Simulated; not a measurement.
# TePtSe monolayer, Janus: energy less the reference against strain, fitted and tested on a withheld row

System: TePtSe monolayer, Janus, 1 Pt, 1 Se and 1 Te in the cell.

Method: DFT PBEsol, scalar-relativistic, plane waves, PAW; PAW set soft_1. Settings shared by all rows: cutoff 420 eV. The width is clamped, so the contraction across the strain that a free sheet shows is left out. Spin-orbit coupling is left out, which can matter for the heavy elements here. The starting cell was built on a prototype and not taken from a measurement. The PAW files were made for PBE; the program adapts parts of them to the functional of the run, but their partial waves stay those of PBE, an approximation that was not tested in this session. Only the zone centre was solved, so an instability at another wavevector cannot show here.

Energies are extrapolated to zero smearing, and E0 is that at rest; the cell is clamped and the atoms are relaxed.

Results; the value marked ? is withheld:

```
strain (%)  energy less the reference (meV/atom)
        -3                                  8.16
        -2                                  3.61
        -1                                  0.90
         0                                  0.00
         1                                  0.90
         2                                  3.56
         3                                  7.96
         4                                 14.06
         5                                     ?
```

Choose a law, fit it, and give the withheld energy less the reference (strain = 5 %).

**Law.** Counted from rest, the energy starts with the square of the strain, and a cubic term holds the first anharmonic part. In symbols, E = c2 x² + c3 x³, x in %, with energy less the reference in meV/atom.

**Fit.** Least squares on 7 rows gives c2 = 0.89508 and c3 = -0.0039632.

```
strain (%)  computed     fit  computed − fit
        -3      8.16   8.163          -0.003
        -2      3.61   3.612          -0.002
        -1      0.90   0.899           0.001
         1      0.90   0.891           0.009
         2      3.56   3.549           0.011
         3      7.96   7.949           0.011
         4     14.06  14.068          -0.008
```

The cubic term is negative, so stretching costs less than compression of the same size.

**Prediction.** At strain = 5 % the law predicts 21.882 meV/atom. The computed value is 21.80 meV/atom, 0.082 below the prediction. The row lies beyond the fitted rows, so this is an extrapolation. The miss is 11 times the rms residual of the fit, 0.008.

Wall times in the study that this comes from, which may hold more runs than are used here (PBEsol, TePtSe, 3 atoms, cutoff 420 eV), all on 4 threads of Arm Neoverse V1, shared host:

| run | k-mesh | runs | wall time |
| --- | --- | --- | --- |
| cell relaxation | 6×6×1 | 1 | 19 s |
| cell relaxation | 9×9×1 | 2 | 25 to 28 s each |
| DFPT phonons | 9×9×1 | 9 | 81 s to 2.2 min each |
| relaxation of atoms | 9×9×1 | 8 | 48 to 56 s each |

[Logs are printed without paths, hosts, clocks, repeated set-up lines and the standing remarks that a program may print on its own settings, such as how far it seeks lower states.]

[Hosts, paths, dates, database ids (printed as entryN), source tags and the programs' standing remarks are cut or masked in the printed files.]
